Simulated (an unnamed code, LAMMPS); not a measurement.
# Glassy 29TiO2-71Al2O3 (mol %) (137 atoms): from LDA to hybrid functionals, part 2 of 3

What does exact exchange change in glassy 29TiO2-71Al2O3 (mol %) (137 atoms)?

unnamed code; Kohn-Sham DFT, PBE, PAW (set soft_2), plane waves.

The cell: 9 Ti, 44 Al and 84 O. The quench rate of 100 K/ps is orders of magnitude faster than experiment. The starting topology of bonds comes from the classical model. Only the Γ point is sampled, in a cell whose shortest periodic width is 11 Å.

So far. Step 3 (Plane-wave single point): The r.m.s. force component of 1.1 eV/Å and the pressure of 13 GPa set the scale for the differences below.

## (4) Functional HSE06

HSE06 mixes in a quarter of exact exchange at short range, which counters self-interaction, at a higher cost.

This step: Kohn-Sham DFT, HSE06, PAW (set soft_2), plane waves (unnamed code).

File input.yaml:

```yaml
crystal:
  lattice:
    - [11.46846, 0.0, 0.0]
    - [0.0, 11.46846, 0.0]
    - [0.0, 0.0, 11.46846]
  atoms:
    [... the 137 atom lines of step 3 ...]
kpoints:
  mp_grid: { grid: [1, 1, 1] }
hamiltonian:
  xc: hse06
scf:
  occupations: { method: fermi_dirac, width: 0.025 }
output:
  forces: true
  stress: true
  populations: true
  dos:
    method: { smearing: { sigma: 0.08 } }
    de: 0.1
    projected: { site_lists: { Al: [Al], O: [O], Ti: [Ti] } }
  eigenvalues: true
```

On the command line:

```bash
> dft run input.yaml --threads 4 --pin off --max-ram 8192MiB --backend cpu --events-out ev --progress --plain --runs-dir out
```

Log:

```text
Warning: output.stress: scf.convergence.dr2_threshold = 1e-7 eV (the SCF's general default) is looser than the 1.6e-9 eV advised for a printed stress (1e-10 eV for each atom of the cell: 137, of which 16 are counted). What an SCF threshold leaves in a stress goes as its square root, and in the free energy as the threshold itself, and one threshold admits the most on a small cell: [...]
Warning: output.stress: scf.exx.energy_threshold = 1e-6 eV is looser than the 1.6e-7 eV advised for a stress under a hybrid functional (1e-8 eV for each atom of the cell: 137, of which 16 are counted). Every SCF of the exchange loop can meet its threshold on dr2 while the loop round them stops early: [...]
exact exchange: scf.exx.singularity resolves to wigner_seitz, which cuts the screened interaction at the faces of the exchange supercell's Wigner-Seitz cell, so that each pair interacts once, at the shortest of its separations (the periodic images that this leaves out come, [...]
[...]
Crystal: 137 atoms, lattice volume = 1508.396 Å³
Basis set: ecut = 420 eV, 29423 PW (Γ), exchange–correlation on 160×160×160 points (8 copies of the dense FFT grid, shifted against one another)
Bands: 509, of which v1, the nominal top of the filled ones, is band 372 counted from 1 (371 counted from 0)
Symmetry: 1 space group operations
[...]
k-points: 1
[...]
SCF iter   1: F=—  HF=-93982.139514 eV  |F-HF|=—  |Δ(HF+E_count)|=         —  Δρ=3.35e-3  dr2=1.80e-1  ethr=1.77e-3  ⟨swp⟩=20.0  Hψ=2725  notcnv=2
[...]
SCF iter   5: F=—  HF=-93982.174703 eV  |F-HF|=—  |Δ(HF+E_count)|=   9.03e-4  Δρ=2.81e-4  dr2=8.28e-4  ethr=1.07e-6  ⟨swp⟩=5.0  Hψ=937  notcnv=0  defer=9
SCF iter   6: F=-93982.175122 eV  HF=-93982.175066 eV  |F-HF|=5.66e-5  |Δ(HF+E_count)|=   3.63e-4  Δρ=1.21e-4  dr2=1.27e-4  ethr=1.11e-7  ⟨swp⟩=4.0  Hψ=1084  notcnv=0  defer=9
SCF 1 stopped early in 6 iterations: F = -93982.175122 eV  dr2 = 1.27e-4
[...]
Exchange kernel: α = 0.2500, screened, ω = 0.2079 Å⁻¹, Wigner–Seitz truncation, v(0) = 963.9660 eV·Å³, q-mesh 1×1×1, nearest image of the exchange supercell L = 11.47 Å, pair-density grid 60×60×60, without the augmentation charges, whose exchange is taken in its separable form (sized by the pseudopotential files, [...]
Frozen-core exchange: fock
SCF iter   1: F=—  HF=-93990.428462 eV  |F-HF|=—  |Δ(HF+E_count)|=         —  Δρ=1.71e-2  dr2=6.85e0  ethr=1.70e-7  ⟨swp⟩=20.0  Hψ=3221  notcnv=1
[...]
iter 8 solved again at ethr=3.73e-9 eV; its pass at ethr=1.70e-7 eV (dr2=2.78e-5 eV) is discarded
SCF iter   8: F=-93989.075571 eV  HF=-93989.075593 eV  |F-HF|=2.20e-5  |Δ(HF+E_count)|=   3.78e-4  Δρ=5.23e-5  dr2=8.11e-5  ethr=3.73e-9  ⟨swp⟩=8.0  Hψ=2278  notcnv=0  defer=1
SCF 2 stopped early in 8 iterations: F = -93989.075571 eV  dr2 = 8.11e-5
  Residual-converged pass: ⟨swp⟩=4.0  Hψ=1254  notcnv=0  max |occ|·‖R‖ = 5.4e-6 eV (tolerance 6.7e-6 eV)  dr2=8.14e-5  dr2_onsite=3.91e-6  max |Δocc| = 0.0e0
[...]
hybrid outer 1: dexx = +3.704e-1 eV, tail = 6.42e-4 eV
[...]
Frozen-core exchange: fock
SCF iter   1: F=—  HF=-93989.068900 eV  |F-HF|=—  |Δ(HF+E_count)|=         —  Δρ=8.58e-5  dr2=1.04e-4  ethr=4.31e-7  ⟨swp⟩=20.0  Hψ=1325  notcnv=1
[...]
SCF iter   6: F=—  HF=-93989.068891 eV  |F-HF|=—  |Δ(HF+E_count)|=   2.07e-7  Δρ=2.82e-6  dr2=1.52e-7  ethr=1.22e-11  ⟨swp⟩=6.0  Hψ=1475  notcnv=0  defer=25
SCF iter   7: F=-93989.068891 eV  HF=-93989.068891 eV  |F-HF|=1.79e-9  |Δ(HF+E_count)|=   3.02e-8  Δρ=4.17e-7  dr2=3.62e-9  ethr=1.22e-11  ⟨swp⟩=5.0  Hψ=1004  notcnv=0  defer=16
SCF 3 converged in 7 iterations: F = -93989.068891 eV  dr2 = 3.62e-9
[...]
hybrid outer 2: dexx = +8.903e-6 eV, tail = 1.27e-7 eV, Δε = 4.75e-3 eV (about 7.52e-5 eV left of the loop's levels), ΔF = 1.07e-2 eV/Å (tail 8.14e-4)
[...]
Frozen-core exchange: fock
SCF iter   1: F=—  HF=-93989.068891 eV  |F-HF|=—  |Δ(HF+E_count)|=         —  Δρ=1.42e-6  dr2=2.91e-8  ethr=8.56e-11  ⟨swp⟩=20.0  Hψ=1678  notcnv=7
[...]
SCF iter   2: F=-93989.068891 eV  HF=-93989.068891 eV  |F-HF|=2.46e-9  |Δ(HF+E_count)|=   6.56e-9  Δρ=5.15e-7  dr2=3.71e-9  ethr=6.36e-12 (applied; sched 3.44e-12)  ⟨swp⟩=4.0  Hψ=886  notcnv=0  defer=1
SCF 4 converged in 2 iterations: F = -93989.068891 eV  dr2 = 3.71e-9
[...]
hybrid SCF converged: 3 outer / 17 inner (+6 warm-up), last move |dexx| = 3.92e-9 eV, tail = 8.08e-9 eV
Stability not checked: this state was not tested for a lower state beside it, because the functional holds exact exchange (a hybrid, or Hartree-Fock), whose exchange loop this test does not read (fock_operator; see scf.lower_state_search)
Free energy (F): -93989.068891 eV
Frozen-core exchange: fock
[...]
Internal energy: -93989.068891 eV  (E = F + TS)
E sigma→0 (E₀):  -93989.068891 eV
Fermi energy:    7.128093 eV
[...]
Σ components = -93989.068891   (vs F -93989.068891, Δ=-1.46e-11)
--- Forces (eV/Å), atoms counted from 1 ---
  atom   1  Ti     0.73153206     1.46994324     0.45067715
  atom   2  Ti     0.64195305     1.31585130    -1.70561030
  atom   3  Ti     1.81606269     0.92081455    -0.67446352
  atom   4  Ti     0.72122081     0.18673680     0.10032423
[...]
atom 137  O     -0.97347362     0.70122801    -0.79779419
  max |Σ_I F_I| component: 1.64e-4 eV/Å
--- Stress (GPa, compression-positive) ---
        5.087933       0.998942      -1.443790
        0.998949       7.967830       0.956344
       -1.443799       0.956348       7.369284
  P = ⅓ Tr σ = 6.8083 GPa (68.083 kbar)
--- Band table (eV) ---
[...]
--- Löwdin populations: 137 sites ---
  site symbol       q [e]
     0     Ti     10.3875
     1     Ti     10.4560
     2     Ti     10.3477
[...]
136      O      6.7562
  spilling = 0.007585 (of n_electrons = 744.000000)
```

It took 9.5 min on 4 threads of Intel Xeon Platinum 8259CL at 2.50GHz (Skylake/Cascade Lake), shared host; peak memory 6.3 GiB.

The program notes that the exchange threshold is loose for the stress and the SCF threshold is loose for the stress.

Forces differ from the reference by 124 meV/Å r.m.s., 12 % of their size; the pressure by -5.9 GPa and the gap by +1.7 eV. It took 9.5 min and 23 cycles; the reference's time can't be set against it, since the two runs asked for unlike analyses.

Numbers from this run:

```yaml
free_energy: -93989.0689 eV
free_energy_per_atom: -686.0516 eV/atom
scf_cycles: 23
pressure: 6.808 GPa
r_m_s_force_component: 1.047 eV/Å
longest_force: 5.235 eV/Å
fermi_energy: 7.128 eV
spacing_of_highest_filled_and_lowest_empty_level: 4.203 eV
spilling_of_the_projection: 0.007585
```

Length of the force by element and coordination:

```csv
element,coordination,atoms,mean length of the force (eV/Å),spread,least,most
Al,all,44,1.77,0.808,0.544,3.81
Al,4,27,1.73,0.786,0.718,3.67
Al,5,15,1.77,0.806,0.544,3.81
Al,6,2,2.41,0.84,1.57,3.25
O,all,84,1.45,0.801,0.230,5.23
O,2,20,1.63,1.11,0.230,5.23
O,3,59,1.39,0.685,0.298,3.24
O,4,5,1.45,0.326,0.895,1.81
Ti,all,9,2.25,0.903,0.752,4.30
Ti,4,3,2.13,0.0844,2.06,2.25
Ti,5,6,2.30,1.10,0.752,4.30
```

Löwdin charges by element and coordination (they lack the spilled electrons, 0.041 e an atom on average):

```csv
element,coordination,atoms,mean charge (e),spread,least,most
Al,all,44,1.40,0.0384,1.32,1.48
Al,4,27,1.41,0.0306,1.36,1.48
Al,5,15,1.37,0.0352,1.32,1.43
Al,6,2,1.34,0.0115,1.33,1.35
O,all,84,-0.836,0.0652,-0.931,-0.636
O,2,20,-0.785,0.0846,-0.931,-0.636
O,3,59,-0.851,0.0494,-0.906,-0.716
O,4,5,-0.860,0.0181,-0.888,-0.836
Ti,all,9,1.61,0.0319,1.54,1.65
Ti,4,3,1.57,0.0227,1.54,1.60
Ti,5,6,1.62,0.0224,1.58,1.65
```

States in the cell by windows of 1 eV, zero at the Fermi level; the larger projections on atomic orbitals stand beside the total:

```csv
from (eV),to (eV),total,O p,Ti d,Al p
-14,-11,0.0,0.0,0.0,0.0
-11,-10,5.8,4.5,0.0,0.4
-10,-9,32.3,24.8,0.4,2.1
-9,-8,48.9,37.8,1.2,4.8
-8,-7,69.7,55.5,3.1,7.1
-7,-6,84.1,69.7,5.2,5.6
-6,-5,90.5,79.9,3.7,3.9
-5,-4,85.0,78.6,2.1,2.1
-4,-3,70.3,66.5,1.1,1.2
-3,-2,17.3,16.5,0.2,0.3
-2,1,0.0,0.0,0.0,0.0
1,2,0.3,0.0,0.2,0.0
2,3,31.2,3.5,25.2,0.8
3,4,31.1,4.8,21.3,1.1
4,5,23.8,4.0,11.7,3.0
```

The curve was stored every 0.10 eV, coarse against its broadening of 0.08 eV, so these counts are rough.

Between -26 and -14 eV lie 168 more states.

The stored curve holds about 672 of the 744 electrons; the rest, give or take the few that broadening carries across the Fermi level, lie in deeper levels below its range.

The levels nearest the highest filled one (over half full), pooled over k-points and spins:

```csv
level less the highest filled one (eV),occupation
-0.594,2
-0.590,2
-0.475,2
-0.420,2
-0.281,2
0,2
4.20,0
4.23,0
4.27,0
4.38,0
4.41,0
4.59,0
```

## (5) Functional r2SCAN (500 eV)

The meta-GGA r2SCAN uses the kinetic energy density as well as the density and its gradient. Besides, the cutoff goes from 420 to 500 eV.

This step: Kohn-Sham DFT, r2SCAN, PAW (set soft_2), plane waves (unnamed code).

Edit input.yaml of step 4 so:

```diff
@@ -10,3 +10,3 @@
 hamiltonian:
-  xc: hse06
+  xc: r2scan
 scf:
```

Log:

```text
[...]
Crystal: 137 atoms, lattice volume = 1508.396 Å³
Basis set: ecut = 500 eV, 38401 PW (Γ), exchange–correlation on 360×360×360 points (64 copies of the dense FFT grid, shifted against one another)
Bands: 509, of which v1, the nominal top of the filled ones, is band 372 counted from 1 (371 counted from 0)
Symmetry: 1 space group operations
[...]
k-points: 1
[...]
SCF iter   1: F=—  HF=-94274.045103 eV  |F-HF|=—  |Δ(HF+E_count)|=         —  Δρ=1.38e-2  dr2=3.65e0  dr2_τ=9.55e0  ethr=1.77e-3  ⟨swp⟩=6.0  Hψ=2216  notcnv=0  defer=33
[...]
SCF iter  11: F=—  HF=-94278.054583 eV  |F-HF|=—  |Δ(HF+E_count)|=   1.15e-7  Δρ=3.26e-6  dr2=1.76e-7  dr2_τ=2.49e-8  ethr=7.91e-11  ⟨swp⟩=2.0  Hψ=740  notcnv=0  defer=129
SCF iter  12: F=-94278.054583 eV  HF=-94278.054583 eV  |F-HF|=6.30e-9  |Δ(HF+E_count)|=   2.00e-8  Δρ=9.29e-7  dr2=1.66e-8  dr2_τ=1.47e-9  ethr=1.34e-11  ⟨swp⟩=15.0  Hψ=2739  notcnv=0
SCF 1 converged in 12 iterations: F = -94278.054583 eV  dr2 = 1.66e-8
[...]
SCF converged after 12 iterations
Free energy (F): -94278.054583 eV
[...]
Internal energy: -94278.054583 eV  (E = F + TS)
E sigma→0 (E₀):  -94278.054583 eV
Fermi energy:    7.280264 eV
[...]
Σ components = -94278.054583   (vs F -94278.054583, Δ=0.00e0)
--- Forces (eV/Å), atoms counted from 1 ---
  atom   1  Ti     0.68986257     1.51715542     0.26788769
  atom   2  Ti     0.50401784     1.29061972    -1.85242189
  atom   3  Ti     1.85829906     0.88865360    -0.61901956
  atom   4  Ti     0.75349910     0.29854954     0.08628982
[...]
atom 137  O     -1.07529462     0.48320424    -0.96453736
  max |Σ_I F_I| component: 2.88e-4 eV/Å
--- Stress (GPa, compression-positive) ---
        5.875287       1.121541      -1.433702
        1.121551       8.693390       0.959728
       -1.433704       0.959711       8.165982
  P = ⅓ Tr σ = 7.5782 GPa (75.782 kbar)
--- Band table (eV) ---
[...]
--- Löwdin populations: 137 sites ---
  site symbol       q [e]
     0     Ti     10.4799
     1     Ti     10.5424
     2     Ti     10.4390
[...]
136      O      6.7450
  spilling = 0.007383 (of n_electrons = 744.000000)
```

The job ended after 81 s (4 threads; peak memory 4.8 GiB; 5.1 min of CPU time).

Forces differ from the reference by 81 meV/Å r.m.s., 7.7 % of their size; the pressure by -5.1 GPa and the gap by +0.36 eV. It took 81 s and 12 cycles; the reference's time can't be set against it, since the two runs asked for unlike analyses.

## (6) Functional LDA

LDA has no gradient correction and tends to overbind.

This step: Kohn-Sham DFT, LDA, PAW (set soft_2), plane waves (unnamed code).

Edit input.yaml of step 5 so:

```diff
@@ -10,3 +10,3 @@
 hamiltonian:
-  xc: r2scan
+  xc: lda
 scf:
```

Log:

```text
[...]
Crystal: 137 atoms, lattice volume = 1508.396 Å³
Basis set: ecut = 420 eV, 29423 PW (Γ)
Bands: 509, of which v1, the nominal top of the filled ones, is band 372 counted from 1 (371 counted from 0)
Symmetry: 1 space group operations
[...]
k-points: 1
[...]
SCF iter   1: F=—  HF=-91446.216689 eV  |F-HF|=—  |Δ(HF+E_count)|=         —  Δρ=1.59e-2  dr2=3.64e0  ethr=1.77e-3  ⟨swp⟩=6.0  Hψ=2215  notcnv=0  defer=39
[...]
SCF iter  12: F=—  HF=-91445.215155 eV  |F-HF|=—  |Δ(HF+E_count)|=   3.52e-9  Δρ=2.44e-6  dr2=1.18e-7  ethr=5.73e-11  ⟨swp⟩=2.0  Hψ=746  notcnv=0  defer=131
SCF iter  13: F=-91445.215155 eV  HF=-91445.215155 eV  |F-HF|=4.15e-9  |Δ(HF+E_count)|=   6.32e-9  Δρ=1.02e-6  dr2=2.40e-8  ethr=1.34e-11  ⟨swp⟩=12.0  Hψ=2720  notcnv=0
SCF 1 converged in 13 iterations: F = -91445.215155 eV  dr2 = 2.40e-8
[...]
SCF converged after 13 iterations
Free energy (F): -91445.215155 eV
[...]
Internal energy: -91445.215155 eV  (E = F + TS)
E sigma→0 (E₀):  -91445.215155 eV
Fermi energy:    7.050994 eV
[...]
Σ components = -91445.215155   (vs F -91445.215155, Δ=0.00e0)
--- Forces (eV/Å), atoms counted from 1 ---
  atom   1  Ti     0.69257676     1.45586545     0.30012572
  atom   2  Ti     0.49752334     1.20480170    -1.70863905
  atom   3  Ti     1.75480405     0.76913788    -0.64305504
  atom   4  Ti     0.71850754     0.22526259     0.10690428
[...]
atom 137  O     -0.99814197     0.62471766    -0.77821183
  max |Σ_I F_I| component: 1.78e-4 eV/Å
--- Stress (GPa, compression-positive) ---
        1.451254       0.995720      -1.374488
        0.995720       4.110798       0.849039
       -1.374489       0.849039       3.612302
  P = ⅓ Tr σ = 3.0581 GPa (30.581 kbar)
--- Band table (eV) ---
[...]
--- Löwdin populations: 137 sites ---
  site symbol       q [e]
     0     Ti     10.6115
     1     Ti     10.6692
     2     Ti     10.5691
[...]
136      O      6.6797
  spilling = 0.007342 (of n_electrons = 744.000000)
```

Run time: 34 s. Hardware: 4 threads; peak memory 2.2 GiB; 2 min of CPU time.

Forces differ from the reference by 125 meV/Å r.m.s., 12 % of their size; the pressure by -9.6 GPa and the gap by -0.061 eV.

## (7) Functional PBE0

PBE0 mixes in a quarter of exact exchange at all ranges.

This step: Kohn-Sham DFT, PBE0, PAW (set soft_2), plane waves (unnamed code).

Edit input.yaml of step 6 so:

```diff
@@ -10,3 +10,3 @@
 hamiltonian:
-  xc: lda
+  xc: pbe0
 scf:
```

Log:

```text
[...]
Crystal: 137 atoms, lattice volume = 1508.396 Å³
Basis set: ecut = 420 eV, 29423 PW (Γ), exchange–correlation on 160×160×160 points (8 copies of the dense FFT grid, shifted against one another)
Bands: 509, of which v1, the nominal top of the filled ones, is band 372 counted from 1 (371 counted from 0)
Symmetry: 1 space group operations
[...]
k-points: 1
[...]
SCF iter   1: F=—  HF=-93982.216347 eV  |F-HF|=—  |Δ(HF+E_count)|=         —  Δρ=3.35e-3  dr2=1.80e-1  ethr=1.77e-3  ⟨swp⟩=20.0  Hψ=2723  notcnv=2
[...]
SCF iter   5: F=—  HF=-93982.251936 eV  |F-HF|=—  |Δ(HF+E_count)|=   9.09e-4  Δρ=2.81e-4  dr2=8.28e-4  ethr=1.07e-6  ⟨swp⟩=5.0  Hψ=939  notcnv=0  defer=9
SCF iter   6: F=-93982.252358 eV  HF=-93982.252301 eV  |F-HF|=5.69e-5  |Δ(HF+E_count)|=   3.65e-4  Δρ=1.21e-4  dr2=1.27e-4  ethr=1.11e-7  ⟨swp⟩=4.0  Hψ=1086  notcnv=0  defer=9
SCF 1 stopped early in 6 iterations: F = -93982.252358 eV  dr2 = 1.27e-4
[...]
Frozen-core exchange: fock
SCF iter   1: F=—  HF=-94007.330201 eV  |F-HF|=—  |Δ(HF+E_count)|=         —  Δρ=1.63e-2  dr2=6.23e0  ethr=1.71e-7  ⟨swp⟩=20.0  Hψ=3197  notcnv=0
[...]
SCF iter   8: F=—  HF=-94006.172879 eV  |F-HF|=—  |Δ(HF+E_count)|=   6.66e-4  Δρ=1.59e-4  dr2=5.20e-4  ethr=3.18e-8  ⟨swp⟩=8.0  Hψ=1210  notcnv=0  defer=3
SCF iter   9: F=-94006.172732 eV  HF=-94006.172782 eV  |F-HF|=4.99e-5  |Δ(HF+E_count)|=   9.69e-5  Δρ=5.39e-5  dr2=9.24e-5  ethr=3.18e-8  ⟨swp⟩=5.0  Hψ=1035  notcnv=0
SCF 2 stopped early in 9 iterations: F = -94006.172732 eV  dr2 = 9.24e-5
[...]
hybrid outer 1: dexx = +4.941e-1 eV, tail = 6.96e-4 eV
Frozen-core exchange: fock
SCF iter   1: F=—  HF=-94006.166633 eV  |F-HF|=—  |Δ(HF+E_count)|=         —  Δρ=6.85e-5  dr2=5.14e-5  ethr=4.68e-7  ⟨swp⟩=20.0  Hψ=1361  notcnv=2
[...]
SCF iter   7: F=—  HF=-94006.166638 eV  |F-HF|=—  |Δ(HF+E_count)|=   4.60e-9  Δρ=8.46e-7  dr2=1.27e-8  ethr=7.12e-12 (applied; sched 5.45e-12)  ⟨swp⟩=6.0  Hψ=994  notcnv=0  defer=17
SCF iter   8: F=-94006.166638 eV  HF=-94006.166638 eV  |F-HF|=9.60e-10  |Δ(HF+E_count)|=   3.09e-9  Δρ=2.77e-7  dr2=1.24e-9  ethr=6.62e-12 (applied; sched 1.66e-12)  ⟨swp⟩=3.0  Hψ=915  notcnv=0  defer=17
SCF 3 converged in 8 iterations: F = -94006.166638 eV  dr2 = 1.24e-9
[...]
Frozen-core exchange: fock
SCF iter   1: F=—  HF=-94006.166638 eV  |F-HF|=—  |Δ(HF+E_count)|=         —  Δρ=1.60e-6  dr2=2.39e-8  ethr=1.01e-10  ⟨swp⟩=20.0  Hψ=1622  notcnv=11
[...]
SCF iter   2: F=-94006.166638 eV  HF=-94006.166638 eV  |F-HF|=4.34e-9  |Δ(HF+E_count)|=   2.46e-9  Δρ=8.25e-7  dr2=4.81e-9  ethr=6.55e-12 (applied; sched 3.09e-12)  ⟨swp⟩=3.0  Hψ=905  notcnv=0  defer=12
SCF 4 converged in 2 iterations: F = -94006.166638 eV  dr2 = 4.81e-9
[...]
Free energy (F): -94006.166638 eV
Frozen-core exchange: fock
[...]
Internal energy: -94006.166638 eV  (E = F + TS)
E sigma→0 (E₀):  -94006.166638 eV
Fermi energy:    7.112124 eV
[...]
Σ components = -94006.166638   (vs F -94006.166638, Δ=0.00e0)
--- Forces (eV/Å), atoms counted from 1 ---
  atom   1  Ti     0.73274021     1.47351991     0.45380232
  atom   2  Ti     0.64056494     1.31783101    -1.70842771
  atom   3  Ti     1.81554331     0.92501159    -0.67395758
  atom   4  Ti     0.72918804     0.18777233     0.09901090
[...]
atom 137  O     -0.96865017     0.70131503    -0.79946387
  max |Σ_I F_I| component: 1.56e-4 eV/Å
--- Stress (GPa, compression-positive) ---
        4.992430       0.997556      -1.438115
        0.997568       7.870037       0.955137
       -1.438129       0.955145       7.272293
  P = ⅓ Tr σ = 6.7116 GPa (67.116 kbar)
--- Band table (eV) ---
[...]
--- Löwdin populations: 137 sites ---
  site symbol       q [e]
     0     Ti     10.3848
     1     Ti     10.4536
     2     Ti     10.3449
[...]
136      O      6.7566
  spilling = 0.007577 (of n_electrons = 744.000000)
```

The job ended after 10 min (4 threads; peak memory 6.3 GiB; 39 min of CPU time).

Forces differ from the reference by 125 meV/Å r.m.s., 12 % of their size; the pressure by -6.0 GPa and the gap by +2.5 eV. It took 10 min and 25 cycles; the reference's time can't be set against it, since the two runs asked for unlike analyses.

(Continued in part 3 of 3.)

[Logs are printed without paths, hosts, clocks, repeated set-up lines and the standing remarks that a program may print on its own settings, such as how far it seeks lower states.]

[Hosts, paths, dates, database ids (printed as entryN), source tags and the programs' standing remarks are cut or masked in the printed files.]
